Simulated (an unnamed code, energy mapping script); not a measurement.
# EuO in the rock-salt structure: J from the energies of magnetic orders

Wanted: the magnetic order of EuO in the rock-salt structure, its couplings and an estimate of its ordering temperature, by LDA+U (7.2 eV).

Calculated with the unnamed code; LDA with U = 7.2 eV on Eu f, ortho-atomic projectors, rVV10 dispersion, k-point spacing 0.12 1/Å, starting moments of 1.0 μB; plane waves, U on orthogonalised atomic orbitals unless named otherwise, collinear spin, no spin–orbit coupling.

This is a report of a sequence of runs, with most program output left out.

## 1. Set-up

It takes space group Fm-3m (No. 225, cubic). The conventional cell has a = 5.180 Å, b = 5.180 Å, c = 5.180 Å, α = 90.00°, β = 90.00°, γ = 90.00°. Nearest to Eu lie 6 O at 2.59 Å. Nearest to O lie 6 Eu at 2.59 Å. rocksalt prototype, lattice guessed from radii. Farther neighbours and most contacts between anions are not listed.

This cell was built for the study (rocksalt prototype, lattice guessed from radii), not taken from an experiment; the compound need not form in this structure.

The cell was relaxed beforehand in the unnamed code under PBE with U = 6 eV on Eu f, ortho-atomic projectors, from parallel moments.

A Hubbard U penalises fractional filling of the shell. It raises the cost of virtual hops to the neighbours, so couplings that rest on such hops usually weaken. Settings are also changed on purpose: rVV10 dispersion, k-point spacing 0.12 1/Å, starting moments of 1.0 μB.

## 2. One set of occupation matrices for all orders

A corrected shell can settle in several orbital fillings. One parallel run, with an occupation width a fifth wider than the orders use, therefore is to supply the occupation matrices.

Contents of input.yaml:

```yaml
crystal:
  lattice:
    - [0.0, 2.58989784, 2.58989784]
    - [2.58989784, 0.0, 2.58989784]
    - [2.58989784, 2.58989784, 0.0]
  atoms:
    - { symbol: Eu, position: [0.0, 0.0, 0.0], spin: 1.0 }
    - { symbol: O, position: [0.5, 0.5, 0.5] }
magnetization:
  spin_polarized: true
kpoints:
  mp_grid: { grid: [18, 18, 18] }
hamiltonian:
  xc: lda
  hubbard:
    sites: [{ species: Eu, l: f, u_eff: 7.2 }]
    projectors: ortho-atomic
  dispersion: rvv10
scf:
  occupations: { method: fermi_dirac, width: 0.06 }
output:
  eigenvalues: true
```

The run is started by

```console
dft run input.yaml --threads 4 --pin off --max-ram 8192MiB --backend cpu --events-out ev --progress --plain --runs-dir out
```

The job ended after 0.04 s (4 threads of Arm Neoverse N1, shared host; peak memory 0.028 GiB).

The input was rejected at the start.

The program's message: “Error: inconsistent input (hamiltonian.dispersion, hamiltonian.xc): `dispersion: rvv10` has no canonical (b, C) pairing for the chosen semilocal exchange/correlation — only rPW86-x + PBE96-c (the orig …”

No matrices came of it, so the orders below start without them.

## 3. Order 1: parallel, cell A of 4 atoms

The parallel order is the zero of energy for this cell and mesh.

input.yaml, the sections that differ from step 2:

```yaml
crystal:
  lattice:
    - [0.0, -2.58989784, -2.58989784]
    - [0.0, 2.58989784, -2.58989784]
    - [5.17979568, 0.0, 0.0]
  atoms:
    - { symbol: Eu, position: [0.5, 0.5, 0.5], spin: 1.0 }
    - { symbol: Eu, position: [0.0, 0.0, 0.0], spin: 1.0 }
    - { symbol: O, position: [0.5, 0.5, 0.0] }
    - { symbol: O, position: [0.0, 0.0, 0.5] }
kpoints:
  mp_grid: { grid: [15, 15, 11] }
scf:
  occupations: { method: fermi_dirac, width: 0.05 }
# magnetization, hamiltonian, output: as in step 2
```

The job ended after 0.04 s (4 threads; peak memory 0.029 GiB).

The program refused the input before any cycle.

The program's message: “Error: inconsistent input (hamiltonian.dispersion, hamiltonian.xc): `dispersion: rvv10` has no canonical (b, C) pairing for the chosen semilocal exchange/correlation — only rPW86-x + PBE96-c (the orig …”

## 4. Order 2: parallel, cell B of 4 atoms

A new cell needs its own zero of energy.

input.yaml, the sections that differ from step 3:

```yaml
crystal:
  lattice:
    - [0.0, -2.58989784, -2.58989784]
    - [-2.58989784, 0.0, -2.58989784]
    - [2.58989784, 2.58989784, -5.17979568]
  atoms:
    - { symbol: Eu, position: [0.5, 0.5, 0.5], spin: 1.0 }
    - { symbol: Eu, position: [0.0, 0.0, 0.0], spin: 1.0 }
    - { symbol: O, position: [0.75, 0.75, 0.75] }
    - { symbol: O, position: [0.25, 0.25, 0.25] }
kpoints:
  mp_grid: { grid: [17, 17, 17] }
# magnetization, hamiltonian, scf, output: as in step 3
```

It took 0.04 s on 4 threads; peak memory 0.029 GiB.

The input was rejected at the start.

The program's message: “Error: inconsistent input (hamiltonian.dispersion, hamiltonian.xc): `dispersion: rvv10` has no canonical (b, C) pairing for the chosen semilocal exchange/correlation — only rPW86-x + PBE96-c (the orig …”

## 5. Run 3 (parallel; cell C, 6 atoms)

The parallel order again, as the reference for this cell.

input.yaml, the sections that differ from step 4:

```yaml
crystal:
  lattice:
    - [0.0, 2.58989784, 2.58989784]
    - [0.0, 2.58989784, -2.58989784]
    - [-7.76969352, -2.58989784, 0.0]
  atoms:
    - { symbol: Eu, position: [0.0, 0.0, 0.0], spin: 1.0 }
    - { symbol: Eu, position: [0.333333333, 0.333333333, 0.666666667], spin: 1.0 }
    - { symbol: Eu, position: [0.666666667, 0.666666667, 0.333333333], spin: 1.0 }
    - { symbol: O, position: [0.833333333, 0.833333333, 0.666666667] }
    - { symbol: O, position: [0.166666667, 0.166666667, 0.333333333] }
    - { symbol: O, position: [0.5, 0.5, 0.0] }
kpoints:
  mp_grid: { grid: [15, 15, 15] }
# magnetization, hamiltonian, scf, output: as in step 4
```

Elapsed: 0.04 s, on 4 threads; peak memory 0.029 GiB.

The program refused the input before any cycle.

The program's message: “Error: inconsistent input (hamiltonian.dispersion, hamiltonian.xc): `dispersion: rvv10` has no canonical (b, C) pairing for the chosen semilocal exchange/correlation — only rPW86-x + PBE96-c (the orig …”

## 6. Order 4: parallel, cell D of 6 atoms

input.yaml, the sections that differ from step 5:

```yaml
crystal:
  lattice:
    - [0.0, 2.58989784, 2.58989784]
    - [-2.58989784, 0.0, -2.58989784]
    - [-5.17979568, -5.17979568, 5.17979568]
  atoms:
    - { symbol: Eu, position: [0.0, 0.0, 0.0], spin: 1.0 }
    - { symbol: Eu, position: [0.333333333, 0.666666667, 0.666666667], spin: 1.0 }
    - { symbol: Eu, position: [0.666666667, 0.333333333, 0.333333333], spin: 1.0 }
    - { symbol: O, position: [0.666666667, 0.333333333, 0.833333333] }
    - { symbol: O, position: [0.0, 0.0, 0.5] }
    - { symbol: O, position: [0.333333333, 0.666666667, 0.166666667] }
kpoints:
  mp_grid: { grid: [17, 17, 6] }
# magnetization, hamiltonian, scf, output: as in step 5
```

Elapsed: 0.04 s, on 4 threads; peak memory 0.029 GiB.

The input was rejected at the start.

The program's message: “Error: inconsistent input (hamiltonian.dispersion, hamiltonian.xc): `dispersion: rvv10` has no canonical (b, C) pairing for the chosen semilocal exchange/correlation — only rPW86-x + PBE96-c (the orig …”

## 7. Run 5 (parallel; cell E, 6 atoms)

input.yaml, the sections that differ from step 6:

```yaml
crystal:
  lattice:
    - [0.0, -2.58989784, -2.58989784]
    - [-5.17979568, 0.0, 0.0]
    - [2.58989784, 5.17979568, -2.58989784]
  atoms:
    - { symbol: Eu, position: [0.666666667, 0.666666667, 0.333333333], spin: 1.0 }
    - { symbol: Eu, position: [0.333333333, 0.333333333, 0.666666667], spin: 1.0 }
    - { symbol: Eu, position: [0.0, 0.0, 0.0], spin: 1.0 }
    - { symbol: O, position: [0.666666667, 0.166666667, 0.333333333] }
    - { symbol: O, position: [0.333333333, 0.833333333, 0.666666667] }
    - { symbol: O, position: [0.0, 0.5, 0.0] }
kpoints:
  mp_grid: { grid: [16, 16, 16] }
# magnetization, hamiltonian, scf, output: as in step 6
```

It took 0.04 s on 4 threads; peak memory 0.029 GiB.

The input was rejected at the start.

The program's message: “Error: inconsistent input (hamiltonian.dispersion, hamiltonian.xc): `dispersion: rvv10` has no canonical (b, C) pairing for the chosen semilocal exchange/correlation — only rPW86-x + PBE96-c (the orig …”

## 8. Mapping onto a Heisenberg model

Each energy difference is a sum of couplings weighted by the pairs that the order reverses. A few near shells are fitted to the differences by least squares. Energies are those extrapolated to zero occupation width, not the free energies F.

No pair of orders in one cell converged with its signs kept, so no coupling can be fitted.

## 9. What came out

| Item | Value |
| --- | --- |
| couplings | not obtained |

What this shows: The program refused these inputs, so nothing was computed.

[Logs and program files are shortened in this print: banners, set-up blocks, solver, clock and traceback lines can be left out without a mark of their own.]

[Logs are printed without paths, hosts, clocks, repeated set-up lines and the standing remarks that a program may print on its own settings, such as how far it seeks lower states.]

[Hosts, paths, dates, database ids (printed as entryN), source tags and the programs' standing remarks are cut or masked in the printed files.]

[Where a cell is said to come from a database of computed structures, the database is the Materials Project.]
